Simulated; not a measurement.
**Magnetic state of 1 ML Fe on W(110), 1 substrate layers from several starts**

Aim: find out whether 1 ML Fe on W(110), 1 substrate layers carries moments, and which collinear order costs least.

Calculated with an electronic-structure code; PBE; plane-wave spin-polarised DFT, collinear, PAW, self-consistent single point; PAW set soft_1.

In doubt: warnings of the run leave room for a lower electronic state (steps 3, 4), so energies may not be the lowest and differences between runs may mislead.

**1. Starting point**

The cell holds 2 atoms: 1 W and 1 Fe. Cell: a = 2.741 Å, b = 2.741 Å, c = 16.101 Å, α = 90.0°, β = 90.0°, γ = 109.5°. pseudomorphic film on the measured substrate lattice, hard-sphere layer spacings, unrelaxed, 14 A of vacuum. Vacuum lies along c.

**2. Run 1 (ferro +)**

The first start has every moment pointing the same way.

Contents of input.yaml:

```yaml
crystal:
  lattice:
    - [1.582345, -2.237774, 0.0]
    - [1.582345, 2.237774, 0.0]
    - [0.0, 0.0, 16.101174]
  atoms:
    - { symbol: W, position: [0.0, 0.0, 0.434751] }
    - { symbol: Fe, position: [0.5, 0.5, 0.565249], spin: 2.8 }
magnetization:
  spin_polarized: true
kpoints:
  mp_grid: { grid: [14, 14, 1] }
hamiltonian:
  xc: pbe
  pseudopotentials: { kind: paw, paw: { folder: soft_1 } }
scf:
  occupations: { method: fermi_dirac, width: 0.15 }
checkpoint:
  write: ground.run
  compress: false
  write_wavefunctions: false
  write_every: 100000
```

Launch:

```
$ dft run input.yaml --threads 4 --pin off --max-ram 8192MiB --backend cpu --events-out ev --progress --plain --runs-dir out
```

Numbers of over 12 decimals in the logs are rounded to 6 here.

The program printed:

```text
band count auto-derived: 22 (N_el = 30.0; filled up to band 15; 21 by the electrons, moments and atoms)
Engine: dft, aarch64-unknown-linux-gnu
Pseudopotentials: kind: paw
Pseudopotential: W, paw, valence charge 14, recommended cutoff 420 eV (normal), soft_1/W.paw
Pseudopotential: Fe, paw, valence charge 16, recommended cutoff 420 eV (normal), soft_1/Fe.paw
Functional definition: PBE
  parameter kappa = 0.804
  parameter beta = 0.066725
  exchange = pbe_x(kappa = kappa, mu = beta*pi^2/3)
  correlation = pbe_c(beta = beta)
Crystal: 2 atoms, lattice volume = 114.026 Å³
Basis set: ecut = 420 eV, 2259 PW (Γ)
Bands: 22, of which v1, the nominal top of the filled ones, is band 15 counted from 1 (14 counted from 0)
Symmetry: 4 space group operations
Space group: Cmm2 (ITA 35), of the structure as read, at distance tolerance 4.8e-5 Å
Magnetic group: BNS 35.165 (UNI 263), of the structure as read, at distance tolerance 4.8e-5 Å
k-points: 57 of 196
Non-local potential: W, projectors of the file, l = 0: 3, l = 1: 2, l = 2: 2, l = 3: 1
Non-local potential: Fe, projectors of the file, l = 0: 3, l = 1: 2, l = 2: 3, l = 3: 1
PAW form: soft (Blöchl's): semilocal exchange-correlation on the pseudo side does not see the compensation charge
PAW one-centre angular grid: W, 590 points (default); XC on 64 Gauss nodes
PAW one-centre angular grid: Fe, 590 points (default); XC on 64 Gauss nodes
Initial density: superposition of atomic densities (neutral atoms: chi_scale 0, normalization atom)
Starting moments: Σ|m| = 2.8 μB on 1 of 2 sites
Initial wavefunctions: pseudopotential atomic-orbital guess
Functional: x = pbe(κ = 0.804, μ = 0.219515), c = pbe(β = 0.066725)
SCF iter   1: F=—  HF=-14864.057541 eV  |F-HF|=—  |Δ(HF+E_count)|=         —  Δρ=2.51e-2 (↑1.57e-2 ↓2.51e-2)  dr2=3.99e0  dr2_m=1.99e-1  M=2.816 μB ∫|m|=3.089 μB  β_m=0.30  ethr=3.10e-3  ⟨swp⟩=8.0  Hψ=13715  notcnv=0
Mixer restart at iter 1: flushing history
preconditioner: auto → LDOS  [metal: Δε(μ)=0.025 eV  Ē_g=5.957 eV  σ=0.150 eV  W_gap=0.04  n_scr=10 (ndim 8)  ℏωp=13.0 eV  f_vac=0.607  D(μ)=2.88/eV (n_scr^D=10)]
spin=Collinear: LDOS preconditioning applied to the charge; magnetization (m = ρ↑ − ρ↓) channel mixes plain (no charge-response kernel on spin).
SCF iter   2: F=—  HF=-14863.653839 eV  |F-HF|=—  |Δ(HF+E_count)|=   4.04e-1  Δρ=1.65e-2 (↑9.45e-3 ↓1.65e-2)  dr2=1.42e0  dr2_m=8.94e-2  M=2.759 μB ∫|m|=3.088 μB  β_m=0.47  ethr=3.10e-3  ⟨swp⟩=2.6  Hψ=4899  notcnv=0
SCF iter   3: F=—  HF=-14863.640891 eV  |F-HF|=—  |Δ(HF+E_count)|=   1.29e-2  Δρ=4.64e-3 (↑4.03e-3 ↓4.64e-3)  dr2=1.09e-1  dr2_m=4.80e-3  M=2.609 μB ∫|m|=3.049 μB  β_m=0.56  ethr=3.10e-3  ⟨swp⟩=3.2  Hψ=4369  notcnv=0
SCF iter   4: F=—  HF=-14863.675788 eV  |F-HF|=—  |Δ(HF+E_count)|=   3.49e-2  Δρ=2.67e-3 (↑1.80e-3 ↓2.67e-3)  dr2=1.13e-2  dr2_m=3.43e-3  M=2.536 μB ∫|m|=3.022 μB  β_m=0.74  ethr=3.64e-4  ⟨swp⟩=2.2  Hψ=4257  notcnv=0
SCF iter   5: F=—  HF=-14863.684859 eV  |F-HF|=—  |Δ(HF+E_count)|=   9.07e-3  Δρ=1.99e-3 (↑1.99e-3 ↓6.73e-4)  dr2=3.60e-3  dr2_m=1.15e-3  M=2.498 μB ∫|m|=3.010 μB  β_m=0.75  ethr=3.77e-5  ⟨swp⟩=2.5  Hψ=5051  notcnv=0
SCF iter   6: F=—  HF=-14863.684149 eV  |F-HF|=—  |Δ(HF+E_count)|=   7.10e-4  Δρ=4.78e-4 (↑4.78e-4 ↓3.84e-4)  dr2=8.53e-4  dr2_m=8.72e-6  M=2.489 μB ∫|m|=3.008 μB  β_m=0.67  ethr=1.20e-5  ⟨swp⟩=2.1  Hψ=4366  notcnv=0
SCF iter   7: F=—  HF=-14863.684024 eV  |F-HF|=—  |Δ(HF+E_count)|=   1.25e-4  Δρ=8.04e-5 (↑8.04e-5 ↓7.89e-5)  dr2=1.93e-5  dr2_m=4.59e-6  M=2.491 μB ∫|m|=3.011 μB  β_m=0.79  ethr=2.84e-6  ⟨swp⟩=2.2  Hψ=3244  notcnv=0
SCF iter   8: F=—  HF=-14863.684030 eV  |F-HF|=—  |Δ(HF+E_count)|=   5.77e-6  Δρ=4.12e-5 (↑4.12e-5 ↓3.35e-5)  dr2=7.02e-6  dr2_m=2.76e-7  M=2.490 μB ∫|m|=3.011 μB  β_m=0.81  ethr=6.45e-8  ⟨swp⟩=2.0  Hψ=3550  notcnv=0
SCF iter   9: F=—  HF=-14863.684032 eV  |F-HF|=—  |Δ(HF+E_count)|=   1.84e-6  Δρ=7.32e-6 (↑7.28e-6 ↓7.32e-6)  dr2=2.72e-7  dr2_m=2.31e-8  M=2.490 μB ∫|m|=3.011 μB  β_m=0.91  ethr=2.34e-8  ⟨swp⟩=2.2  Hψ=3319  notcnv=0
SCF iter  10: F=-14863.684032 eV  HF=-14863.684032 eV  |F-HF|=2.54e-9  |Δ(HF+E_count)|=   1.72e-7  Δρ=3.40e-6 (↑1.77e-6 ↓3.40e-6)  dr2=1.41e-8  dr2_m=5.39e-9  M=2.490 μB ∫|m|=3.011 μB  ethr=3.33e-10  ⟨swp⟩=1.2  Hψ=6734  notcnv=0
SCF 1 converged in 10 iterations: F = -14863.684032 eV  dr2 = 1.41e-8
  greatest PAW one-centre occupation: 1.001 electrons in one spin orbital (limit 2), on the Fe atom at site 1 (counted from 0), in its partial waves of l = 1
SCF converged after 10 iterations
Magnetization: 2.4902 μB (16.2451 up, 13.7549 down)
Absolute magnetization: 3.0129 μB (∫|ρ↑−ρ↓|, with the PAW one-centre terms)
Spin contamination: 0.2777 ħ² per cell (⟨S²⟩ above its minimum at these occupations)
Per-site moments (μB) at R_I (Å): [(-0.128636, 1.085019), (2.655463, 1.085019)]
Free energy (F): -14863.684032 eV
Harris-Foulkes:  -14863.684032 eV  (|F-HF|=2.54e-9)
Internal energy: -14863.486518 eV  (E = F + TS)
E sigma→0 (E₀):  -14863.585275 eV
Entropy (-TS):   -0.197514 eV (-98.757 meV/atom)
Fermi energy:    1.558843 eV
--- Per-component energies (eV) ---
  E_band       = -853.025813
  E_kinetic    = 741.923797
  E_local      = -20853.835195  (includes V_loc(G=0)·N_el)
  E_nonlocal   = 268.339708
  E_hartree    = 9923.169814
  E_xc         = -372.257118
  E_vxc        = -365.236097  (∫ρ·V_xc dr)
  E_paw        = -9961.475839  (= ΣΔE_a)
  E_vpaw       = -490.563155  (= ΣTr[D̂ρ^β])
  E_aug_tail   = -0.000873  (compensation charges beyond the density's cutoff)
  E_ewald      = 5390.649187
  E_smearing   = -0.197514  (= −TS)
  E_closure    = 0.000000  (closes the sum)
  Σ components = -14863.684032   (vs F -14863.684032, Δ=0.00e0)
```

Run time: 8.5 s. Hardware: 4 threads of Arm Neoverse V1, shared host; peak memory 0.59 GiB; 31 s of CPU time.

Site moment by atom:

| atom | site moment (μB) |
| --- | --- |
| W1 | -0.13 |
| Fe2 | 2.66 |

The run ends ferromagnetic, with moments up to 2.66 μB.

**3. Start 2: antiferro q=(1/2,1/2,0) +−**

Wavevectors q are in fractions of the reciprocal vectors of the first cell as typed.

Now an order with opposed moments, at the same cutoff and smearing.

The cell is doubled to 4 atoms to hold this order.

input.yaml, the sections that differ from step 2:

```yaml
crystal:
  lattice:
    - [3.16469, -4.475548, 0.0]
    - [3.16469, 0.0, 0.0]
    - [0.0, 0.0, 16.101174]
  atoms:
    - { symbol: W, position: [0.0, 0.0, 0.434751] }
    - { symbol: W, position: [0.5, 0.0, 0.434751] }
    - { symbol: Fe, position: [0.0, 0.5, 0.565249], spin: 2.8 }
    - { symbol: Fe, position: [0.5, 0.5, 0.565249], spin: -2.8 }
kpoints:
  mp_grid: { grid: [7, 14, 1] }
# magnetization, hamiltonian, scf, checkpoint: as in step 2
```

The program printed:

```text
[...]
Crystal: 4 atoms, lattice volume = 228.053 Å³
Basis set: ecut = 420 eV, 4469 PW (Γ)
Bands: 41, of which v1, the nominal top of the filled ones, is band 30 counted from 1 (29 counted from 0)
[... 1 set-up line as in the run before ...]
[...]
k-points: 32 of 98
[...]
Starting moments: Σ|m| = 5.6 μB on 2 of 4 sites
Starting magnetic order: antiferromagnet; a translation exchanges its spin sublattices: spin-degenerate at every k-point
[...]
SCF iter   1: F=—  HF=-29727.959294 eV  |F-HF|=—  |Δ(HF+E_count)|=         —  Δρ=1.98e-2 (↑1.98e-2 ↓1.98e-2)  dr2=8.57e0  dr2_m=2.93e-1  M=0.000 μB ∫|m|=6.196 μB  β_m=0.30  ethr=3.10e-3  ⟨swp⟩=8.8  Hψ=6415  notcnv=0
[...]
SCF iter  13: F=-29727.105867 eV  HF=-29727.105867 eV  |F-HF|=2.50e-9  |Δ(HF+E_count)|=   8.41e-9  Δρ=6.72e-7 (↑6.69e-7 ↓6.72e-7)  dr2=3.06e-9  dr2_m=2.55e-10  M=0.000 μB ∫|m|=6.049 μB  ethr=1.89e-11  ⟨swp⟩=1.3  Hψ=4389  notcnv=0
SCF 1 converged in 13 iterations: F = -29727.105867 eV  dr2 = 3.06e-9
[...]
WARN: an SCF from ferromagnetic starting moments (0.00, 0.00, -2.80, -2.80 Bohr magnetons, atom by atom) was not made, by what the run has read of turns of its moments that order reads lower: the deck asks for what bars it, or types moments that do (magnetization.spin_polarized, in the input reference, names some of the keys), or the run goes by scf.lower_state_search: light, the default, which as a rule tries one only behind a close that has lost an order of both signs, or on which an open d or half-filled 4f shell of a PAW file has lost a moment that was set nearer to Hund's than to what is left; [rest of the remark cut]
SCF converged after 13 iterations
Magnetization: 0.0000 μB (30.0000 up, 30.0000 down)
Absolute magnetization: 6.0498 μB (∫|ρ↑−ρ↓|, with the PAW one-centre terms)
[...]
Per-site moments (μB) at R_I (Å): [(-0.174465, 1.085019), (0.174465, 1.085019), (2.604823, 1.085019), (-2.604823, 1.085019)]
Free energy (F): -29727.105867 eV
[...]
Internal energy: -29726.585299 eV  (E = F + TS)
E sigma→0 (E₀):  -29726.845583 eV
Entropy (-TS):   -0.520568 eV (-130.142 meV/atom)
Fermi energy:    1.555959 eV
[...]
```

Wall time 11 s (4 threads); peak memory 0.74 GiB; 43 s of CPU time.

Site moment by atom:

| atom | site moment (μB) |
| --- | --- |
| W1 | -0.17 |
| W2 | 0.17 |
| Fe3 | 2.60 |
| Fe4 | -2.60 |

The run ends antiferromagnetic, with moments up to 2.60 μB, 65.5 meV an atom above the first run in free energy.

**4. Order 3, typed as antiferro q=(0,1/2,0) +−**

A self-consistent run from these starting moments shows which magnetic state they lead to.

This order needs a doubled cell of 4 atoms.

This run holds the same structure in another cell (a 5.481 → 2.741 Å, b 3.165 → 5.481 Å, γ 54.7 → 109.5°).

input.yaml, the sections that differ from step 3:

```yaml
crystal:
  lattice:
    - [1.582345, -2.237774, 0.0]
    - [3.16469, 4.475548, 0.0]
    - [0.0, 0.0, 16.101174]
  atoms:
    - { symbol: W, position: [0.0, 0.0, 0.434751] }
    - { symbol: W, position: [0.0, 0.5, 0.434751] }
    - { symbol: Fe, position: [0.5, 0.25, 0.565249], spin: 2.8 }
    - { symbol: Fe, position: [0.5, 0.75, 0.565249], spin: -2.8 }
kpoints:
  mp_grid: { grid: [14, 7, 1] }
# magnetization, hamiltonian, scf, checkpoint: as in step 3
```

The program printed:

```text
[...]
Crystal: 4 atoms, lattice volume = 228.053 Å³
Basis set: ecut = 420 eV, 4497 PW (Γ)
Bands: 41, of which v1, the nominal top of the filled ones, is band 30 counted from 1 (29 counted from 0)
Symmetry: 2 space group operations
[...]
k-points: 50 of 98
[...]
Starting moments: Σ|m| = 5.6 μB on 2 of 4 sites
[...]
Absolute magnetization: 6.0190 μB (∫|ρ↑−ρ↓|, with the PAW one-centre terms)
[...]
Per-site moments (μB) at R_I (Å): [(8.560009247644521e-17, 1.085019), (-3.1540531546147957e-16, 1.085019), (2.674241, 1.085019), (-2.674241, 1.085019)]
Free energy (F): -29727.280212 eV
[...]
Internal energy: -29726.867342 eV  (E = F + TS)
E sigma→0 (E₀):  -29727.073777 eV
Entropy (-TS):   -0.412870 eV (-103.218 meV/atom)
Fermi energy:    1.598137 eV
[...]
[key lines of the parts left out:]
SCF converged after 12 iterations
Magnetization: 0.0000 μB (30.0000 up, 30.0000 down)
```

Wall time 15 s (4 threads); peak memory 0.87 GiB; 56 s of CPU time.

Site moment by atom:

| atom | site moment (μB) |
| --- | --- |
| W1 | 0.00 |
| W2 | 0.00 |
| Fe3 | 2.67 |
| Fe4 | -2.67 |

The run ends antiferromagnetic, with moments up to 2.67 μB, 22.0 meV an atom above the first run in free energy.

**5. Ranking**

Lowest of the starts tried; no proof of the ground state. Ranking, by row:

| typed order | final state | order kept | energy over the lowest (meV an atom) | energy (meV a magnetic atom) | largest moment (μB) | net moment (μB a cell) | atoms |
| --- | --- | --- | --- | --- | --- | --- | --- |
| ferro + | ferromagnetic | yes | 0 | 0 | 2.655 | 2.49 | 2 |
| antiferro q=(0,1/2,0) +- | antiferromagnetic | yes | 21.96 | 43.93 | 2.674 | 0 | 4 |
| antiferro q=(1/2,1/2,0) +- | antiferromagnetic | yes | 65.55 | 131.1 | 2.605 | 0 | 4 |

**6. Against a Heisenberg model**

Couplings from a run on the lowest state (constrained moments), the nearest shells, then any above a tenth of the largest J:

| pair | distance (Å) | mean J (meV) | range within the shell (meV) |
| --- | --- | --- | --- |
| Fe–Fe | 2.74 | 13.2 | 0 |
| Fe–Fe | 3.16 | -8.50 | 0 |
| Fe–Fe | 4.48 | 2.38 | 0 |
| Fe–Fe | 5.25 | 3.97 | 0 |
| Fe–Fe | 5.48 | -1.01 | 0 |
| Fe–Fe | 6.33 | -1.02 | 0 |

With E = −Σ J e·e over ordered pairs, summed pair by pair out to 6.90 Å, the orders cost (meV a magnetic atom):

| typed order | self-consistent | from the couplings |
| --- | --- | --- |
| ferro + | 0.0 | 0.0 |
| antiferro q=(0,1/2,0) +- | 43.9 | 46.5 |
| antiferro q=(1/2,1/2,0) +- | 131.1 | 142.0 |

**7. Results**

- lowest state found: ferromagnetic (typed ferro +)
- largest site moment in that state: 2.66 μB
- net moment a cell in that state: 2.49 μB
- next state: antiferromagnetic, 43.9 meV a magnetic atom higher

Of the runs that finished, the ferromagnetic state from the start «ferro +» lies lowest, with moments up to 2.66 μB, 44 meV a magnetic atom below the next, an antiferromagnetic state. The moments on Fe change by no more than 3 % between the orders, so they keep their size. The couplings rank the orders as the self-consistent runs do; the largest miss is 10.9 meV, on an order at 131 meV.

Caveats: Only free energies at a smearing of 0.15 eV are compared; with states at the Fermi level the differences shift at zero width. Only 3 distinct collinear end states were compared; further patterns, canted and longer-period orders are not in the ranking.

[Logs and program files are shortened in this print: banners, set-up blocks, solver, clock and traceback lines can be left out without a mark of their own.]

[Logs are printed without paths, hosts, clocks, repeated set-up lines and the standing remarks that a program may print on its own settings, such as how far it seeks lower states.]

[Hosts, paths, dates, database ids (printed as entryN), source tags and the programs' standing remarks are cut or masked in the printed files.]

[Where a cell is said to come from a database of computed structures, the database is the Materials Project.]
